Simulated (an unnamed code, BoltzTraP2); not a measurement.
# GeBr2 (invented, fluorite type): band edges, effective masses and transport, part 2 of 4

Aim: where do the bands of GeBr2 (invented, fluorite type) have their extrema, how heavy are electrons and holes, and what Seebeck coefficient follows?

unnamed code; DFT PBE, scalar-relativistic, plane waves, PAW.

So far, gap on the ground-state mesh (eV): step 2 (a first look on a coarse mesh) 1.45; step 3 (relaxing cell and atoms) 1.84; step 4 (relaxing cell and atoms, k-mesh 8×8×8, smearing width 0.02 eV) 1.79. The relaxed cell has a = 7.000 Å (conventional setting).

## Step 6: Bands over the whole zone

Transport needs the bands over the whole zone. They are solved at fixed density on 14×14×14 points, with empty bands.

The input, input.yaml:

```yaml
crystal:
  lattice:
    - [0.0, 3.500006809, 3.500006809]
    - [3.500006809, 0.0, 3.500006809]
    - [3.500006809, 3.500006809, 0.0]
  atoms:
    - { symbol: Ge, position: [0.0, 0.0, 0.0] }
    - { symbol: Br, position: [0.25, 0.25, 0.25] }
    - { symbol: Br, position: [0.75, 0.75, 0.75] }
kpoints:
  mp_grid: { grid: [8, 8, 8] }
  band_path:
    path:
      - [[0.0, 0.0, 0.0], [0.5, 0.0, 0.5], [0.625, 0.25, 0.625]]
      - [[0.375, 0.375, 0.75], [0.0, 0.0, 0.0], [0.5, 0.5, 0.5], [0.5, 0.25, 0.75], [0.5, 0.0, 0.5]]
    npoints: 8
hamiltonian:
  xc: pbe
scf:
  occupations: { method: gaussian, width: 0.01 }
  n_extra_bands: 9
output:
  eigenvalues: true
  boltztrap: { nscf_kmesh: [14, 14, 14] }
checkpoint:
  read: start.run
  write: ck
  compress: false
  write_wavefunctions: false
  write_every: 100000
```

Run with:

```console
dft run input.yaml --threads 2 --pin off --max-ram 5120MiB --backend cpu --events-out ev --progress --plain --runs-dir out
```

Numbers of over 12 decimals in the logs are rounded to 6 here.

Output:

```text
Warning: checkpoint.read: basis.xc_grid differs: saved 2, current 1 (points along each axis for each point of the dense box; where the key is left out runs that use forces, runs that use the stress, dielectric runs by a finite field, finite-displacement phonons, runs of phonons.displacement_patterns under a GGA or a meta-GGA, phonons by method: dfpt, dielectric runs by the response, runs on support functions, runs on [...]
[...]
Crystal: 3 atoms, lattice volume = 85.751 Å³
Basis set: ecut = 420 eV, 1687 PW (Γ)
Bands: 23, of which v1, the nominal top of the filled ones, is band 14 counted from 1 (13 counted from 0)
Symmetry: 48 space group operations
[...]
k-points: 29 of 512
[...]
SCF iter   3: F=-9862.472546 eV  HF=-9862.472546 eV  |F-HF|=2.14e-9  |Δ(HF+E_count)|=   3.59e-9  Δρ=1.51e-6  dr2=8.43e-10  ethr=1.18e-11  ⟨swp⟩=1.0  Hψ=1682  notcnv=0
SCF 1 converged in 3 iterations: F = -9862.472546 eV  dr2 = 8.43e-10
[...]
NSCF: frozen V_eff on 50 k-points
[...]
SCF converged after 3 iterations
Free energy (F): -9862.472546 eV
[...]
Internal energy: -9862.472546 eV  (E = F + TS)
E sigma→0 (E₀):  -9862.472546 eV
Fermi energy:    4.804551 eV
[...]
--- Band table (eV; the first three rows and the last of 29) ---
  k-point 0: bands = [... 10 lower, 1.3697, 2.5546, 2.5546, 2.5546, 6.1096, 6.1096, 6.1096, 11.0211, ... 5 higher]
  k-point 1: bands = [... 10 lower, 1.3482, 2.4869, 2.4869, 2.9461, 6.1651, 6.2534, 6.2534, 11.4593, ... 5 higher]
  k-point 2: bands = [... 10 lower, 1.3112, 2.3118, 2.3118, 3.4218, 6.6084, 6.6470, 6.6470, 12.1023, ... 5 higher]
  k-point 28: bands = [... 10 lower, 1.4386, 2.6856, 3.6650, 3.7612, 7.4255, 7.4255, 7.5162, 11.3551, ... 5 higher]
```

Elapsed: 6.2 s, on 2 threads of Arm Neoverse V1, shared host; peak memory 0.35 GiB; 12 s of CPU time.

This step gave:

```yaml
free_energy: -9862.4725 eV
```

The electronic bands at the labelled points (eV, zero at the Fermi level of the run; v1 is the highest filled band, c1 the lowest empty one):

```
    point     v4     v3     v2     v1    c1    c2    c3
        Γ  -3.44  -2.25  -2.25  -2.25  1.30  1.30  1.30
  halfway  -2.36  -2.33  -1.69  -1.69  0.89  2.40  2.40
        X  -2.59  -1.27  -1.27  -0.89  1.11  3.36  3.36
  halfway  -2.45  -1.62  -1.39  -0.92  1.51  3.17  3.26
        U  -2.27  -2.12  -1.70  -1.01  2.24  2.85  2.99
jump to K  -2.27  -2.12  -1.70  -1.01  2.24  2.85  2.99
  halfway  -3.18  -2.90  -1.61  -1.59  1.82  1.83  2.49
        Γ  -3.44  -2.25  -2.25  -2.25  1.30  1.30  1.30
  halfway  -3.49  -2.49  -2.49  -1.38  1.80  1.84  1.84
        L  -3.50  -2.77  -2.77  -1.19  2.55  2.55  3.05
  halfway  -3.44  -1.97  -1.67  -1.56  2.62  2.65  2.84
        W  -3.37  -2.12  -1.14  -1.04  2.62  2.62  2.71
  halfway  -2.35  -2.10  -1.23  -0.95  1.76  3.02  3.17
        X  -2.59  -1.27  -1.27  -0.89  1.11  3.36  3.36
```

The electronic bands as a text plot (rows in eV):

```
    3.2 |         ++++++++                       +++         ++++
    2.8 |       ++       +++++++                +   +++++++++
    2.5 |     ++           +++  +              +++++++++++++
    2.2 |    +           ++   ++ ++          +++            +
    1.8 |  ++           +       +  ++       +                +
    1.5 |++            +         +++++++++++                  ++
    1.1 | ++++    +++++                                         +
    0.8 |     ++++
    0.4 |
    0.1 |
   -0.3 |
   -0.6 |
   -0.9 |          ********                              ********
   -1.3 |         *******  *****            ********** **********
   -1.6 |     ****     **** *******        *          **      **
   -2.0 |  ***  **       ***     *****  ***          ******* *
   -2.3 |*********     **** **       *******        **      ***
   -2.7 |    *    *****    *  ** ****       *********       *  **
   -3.0 |  **               **  ***                        *
   -3.4 |**                   ***  ************************
   -3.7 |  **                 *******    *******  *****    *
   -4.0 |    ***           ******                   **      *
   -4.4 |       ***     ******                        *      **
   -4.7 |          *******                             **********
         Γ           X  U|K            Γ         L        W     X
```

The path shows an indirect gap of 1.79 eV (valence top at X, conduction bottom between Γ and X). The least direct gap is 2.01 eV.

## Step 7: Locating the extrema

An extremum need not lie on a mesh point. Small steps around each candidate give slope and curvature, and a Newton step moves towards the true extremum.

input.yaml, the sections that differ from step 6:

```yaml
kpoints:
  mp_grid: { grid: [8, 8, 8] }
output:
  eigenvalues: true
  eigenstates:
    kpoints:
      - [0.0, 0.285714286, 0.285714286]
      - [0.0, 0.316643764, 0.316643764]
      - [0.030929479, 0.285714286, 0.316643764]
      - [0.030929479, 0.316643764, 0.285714286]
      - [0.021870444, 0.30758473, 0.329455174]
      - [-0.021870444, 0.30758473, 0.285714286]
      - [0.021870444, 0.329455174, 0.30758473]
      - [-0.021870444, 0.285714286, 0.30758473]
      - [0.043740888, 0.30758473, 0.30758473]
      - [0.0, 0.263843842, 0.30758473]
      - [0.0, 0.254784807, 0.254784807]
      - [-0.030929479, 0.285714286, 0.254784807]
      - [-0.030929479, 0.254784807, 0.285714286]
      - [-0.021870444, 0.263843842, 0.241973397]
      - [0.021870444, 0.263843842, 0.285714286]
      - [-0.021870444, 0.241973397, 0.263843842]
      - [0.021870444, 0.285714286, 0.263843842]
      - [-0.043740888, 0.263843842, 0.263843842]
      - [0.0, 0.30758473, 0.263843842]
# crystal, hamiltonian, scf, checkpoint: as in step 6
```

Output:

```text
[...]
Crystal: 3 atoms, lattice volume = 85.751 Å³
Basis set: ecut = 420 eV, 1687 PW (Γ)
Bands: 23, of which v1, the nominal top of the filled ones, is band 14 counted from 1 (13 counted from 0)
Symmetry: 48 space group operations
[...]
k-points: 29 of 512
[...]
SCF iter   3: F=-9862.472546 eV  HF=-9862.472546 eV  |F-HF|=2.14e-9  |Δ(HF+E_count)|=   3.59e-9  Δρ=1.51e-6  dr2=8.43e-10  ethr=1.18e-11  ⟨swp⟩=1.0  Hψ=1682  notcnv=0
SCF 1 converged in 3 iterations: F = -9862.472546 eV  dr2 = 8.43e-10
[...]
SCF converged after 3 iterations
Free energy (F): -9862.472546 eV
[...]
Internal energy: -9862.472546 eV  (E = F + TS)
E sigma→0 (E₀):  -9862.472546 eV
Fermi energy:    4.804551 eV
[...]
--- Band table (eV; the first three rows and the last of 29) ---
  k-point 0: bands = [... 10 lower, 1.3697, 2.5546, 2.5546, 2.5546, 6.1096, 6.1096, 6.1096, 11.0211, ... 5 higher]
  k-point 1: bands = [... 10 lower, 1.3482, 2.4869, 2.4869, 2.9461, 6.1651, 6.2534, 6.2534, 11.4593, ... 5 higher]
  k-point 2: bands = [... 10 lower, 1.3112, 2.3118, 2.3118, 3.4218, 6.6084, 6.6470, 6.6470, 12.1023, ... 5 higher]
  k-point 28: bands = [... 10 lower, 1.4386, 2.6856, 3.6650, 3.7612, 7.4255, 7.4255, 7.5162, 11.3551, ... 5 higher]
```

The job ended after 2.7 s (2 threads; peak memory 0.34 GiB; 5 s of CPU time).

## Step 8: Search between mesh points

input.yaml, the sections that differ from step 7:

```yaml
output:
  eigenvalues: true
  eigenstates:
    kpoints:
      - [0.0, 0.255755507, 0.255755507]
      - [0.0, 0.266065333, 0.266065333]
      - [0.010309826, 0.255755507, 0.266065333]
      - [0.010309826, 0.266065333, 0.255755507]
      - [0.007290148, 0.263045655, 0.270335803]
      - [-0.007290148, 0.263045655, 0.255755507]
      - [0.007290148, 0.270335803, 0.263045655]
      - [-0.007290148, 0.255755507, 0.263045655]
      - [0.014580296, 0.263045655, 0.263045655]
      - [0.0, 0.248465359, 0.263045655]
      - [0.0, 0.24544568, 0.24544568]
      - [-0.010309826, 0.255755507, 0.24544568]
      - [-0.010309826, 0.24544568, 0.255755507]
      - [-0.007290148, 0.248465359, 0.241175211]
      - [0.007290148, 0.248465359, 0.255755507]
      - [-0.007290148, 0.241175211, 0.248465359]
      - [0.007290148, 0.255755507, 0.248465359]
      - [-0.014580296, 0.248465359, 0.248465359]
      - [0.0, 0.263045655, 0.248465359]
# crystal, kpoints, hamiltonian, scf, checkpoint: as in step 7
```

Output:

```text
[...]
Crystal: 3 atoms, lattice volume = 85.751 Å³
Basis set: ecut = 420 eV, 1687 PW (Γ)
Bands: 23, of which v1, the nominal top of the filled ones, is band 14 counted from 1 (13 counted from 0)
Symmetry: 48 space group operations
[...]
k-points: 29 of 512
[...]
--- Band table (eV; the first three rows and the last of 29) ---
  k-point 0: bands = [... 10 lower, 1.3697, 2.5546, 2.5546, 2.5546, 6.1096, 6.1096, 6.1096, 11.0211, ... 5 higher]
  k-point 1: bands = [... 10 lower, 1.3482, 2.4869, 2.4869, 2.9461, 6.1651, 6.2534, 6.2534, 11.4593, ... 5 higher]
  k-point 2: bands = [... 10 lower, 1.3112, 2.3118, 2.3118, 3.4218, 6.6084, 6.6470, 6.6470, 12.1023, ... 5 higher]
  k-point 28: bands = [... 10 lower, 1.4386, 2.6856, 3.6650, 3.7612, 7.4255, 7.4255, 7.5162, 11.3551, ... 5 higher]
[key lines of the parts left out:]
SCF converged after 3 iterations
Free energy (F): -9862.472546 eV
Fermi energy:    4.804551 eV
```

Elapsed: 2.5 s, on 2 threads; peak memory 0.35 GiB.

## Step 9: Effective masses

The curvature is taken from levels at small steps around each extremum, in 13 directions and at two step lengths.

input.yaml, the sections that differ from step 8:

```yaml
output:
  eigenvalues: true
  eigenstates:
    kpoints:
      - [0.0, 0.259130882, 0.259130882]
      - [0.0, 0.263587229, 0.263587229]
      - [0.004456347, 0.259130882, 0.263587229]
      - [0.004456347, 0.263587229, 0.259130882]
      - [0.003151113, 0.262281995, 0.265433108]
      - [-0.003151113, 0.262281995, 0.259130882]
      - [0.003151113, 0.265433108, 0.262281995]
      - [-0.003151113, 0.259130882, 0.262281995]
      [... 151 more points cut here ...]
# crystal, kpoints, hamiltonian, scf, checkpoint: as in step 8
```

Output:

```text
[...]
Crystal: 3 atoms, lattice volume = 85.751 Å³
Basis set: ecut = 420 eV, 1687 PW (Γ)
Bands: 23, of which v1, the nominal top of the filled ones, is band 14 counted from 1 (13 counted from 0)
Symmetry: 48 space group operations
[...]
k-points: 29 of 512
[...]
SCF iter   3: F=-9862.472546 eV  HF=-9862.472546 eV  |F-HF|=2.14e-9  |Δ(HF+E_count)|=   3.59e-9  Δρ=1.51e-6  dr2=8.43e-10  ethr=1.18e-11  ⟨swp⟩=1.0  Hψ=1682  notcnv=0
SCF 1 converged in 3 iterations: F = -9862.472546 eV  dr2 = 8.43e-10
[...]
SCF converged after 3 iterations
Free energy (F): -9862.472546 eV
[...]
Internal energy: -9862.472546 eV  (E = F + TS)
E sigma→0 (E₀):  -9862.472546 eV
Fermi energy:    4.804551 eV
[...]
--- Band table (eV; the first three rows and the last of 29) ---
  k-point 0: bands = [... 10 lower, 1.3697, 2.5546, 2.5546, 2.5546, 6.1096, 6.1096, 6.1096, 11.0211, ... 5 higher]
  k-point 1: bands = [... 10 lower, 1.3482, 2.4869, 2.4869, 2.9461, 6.1651, 6.2534, 6.2534, 11.4593, ... 5 higher]
  k-point 2: bands = [... 10 lower, 1.3112, 2.3118, 2.3118, 3.4218, 6.6084, 6.6470, 6.6470, 12.1023, ... 5 higher]
  k-point 28: bands = [... 10 lower, 1.4386, 2.6856, 3.6650, 3.7612, 7.4255, 7.4255, 7.5162, 11.3551, ... 5 higher]
```

Wall time 7 s (2 threads); peak memory 0.4 GiB; 14 s of CPU time.

This step gave:

```yaml
gap: 1.786 eV
least_direct_gap_at_the_extrema: 2.007 eV
```

Principal masses from central differences at 0.008 and 0.03 1/Å; none where several bands meet, where no mass tensor could be fitted or where the gap at the point is too small for a parabola. Band extrema:

```
      band     point  k1      k2      k3  valleys in the zone  degeneracy  E - E_VBM (eV)  direct gap there (eV)  m1 (m_e)  m2 (m_e)  m3 (m_e)  DOS mass of one valley (m_e)  conductivity mass (m_e)  non-parabolicity (1/eV)
conduction  Γ-X 0.52   0  0.2591  0.2591                    6           1           1.786                  2.562     0.282     0.282      1.13                         0.449                    0.376                        -
   valence         X   0    -0.5    -0.5                    3           1               0                  2.007     0.354      3.21      3.21                          1.54                     0.87                        -
   valence         L   0       0    -0.5                    4           1         -0.3008                  3.744     0.788     0.788       6.3                          1.58                     1.11                        -
```

Cartesian directions of the cell. Directional masses, by row:

```
      band     point  branch from the edge  offset from the edge (eV)  m along 100 (m_e)  m along 010 (m_e)  m along 001 (m_e)  m along 110 (m_e)  m along 101 (m_e)  m along 011 (m_e)  m along 111 (m_e)
conduction  Γ-X 0.52                     1                          0               1.14              0.282              0.282              0.452              0.452              0.282              0.376
   valence         X                     1                          0              0.354               3.21               3.21              0.638              0.638                3.2               0.87
   valence         L                     1                          0               1.11               1.11               1.11               1.89              0.788              0.788              0.872
```

The band alignment (eV, zero at the valence-band maximum):

```
                     energy (eV)
conduction Γ-X 0.52         1.79
          valence X         0.00
          valence L        -0.30
```

The refined gap is 1.786 eV, within a few meV of the value on the ground-state mesh.

[end of part 2 of 4]

[Launcher and loader lines and one remark on files are left out of these logs.]

[Logs are printed without paths, hosts, clocks, repeated set-up lines and the standing remarks that a program may print on its own settings, such as how far it seeks lower states.]

[Hosts, paths, dates, database ids (printed as entryN), source tags and the programs' standing remarks are cut or masked in the printed files.]
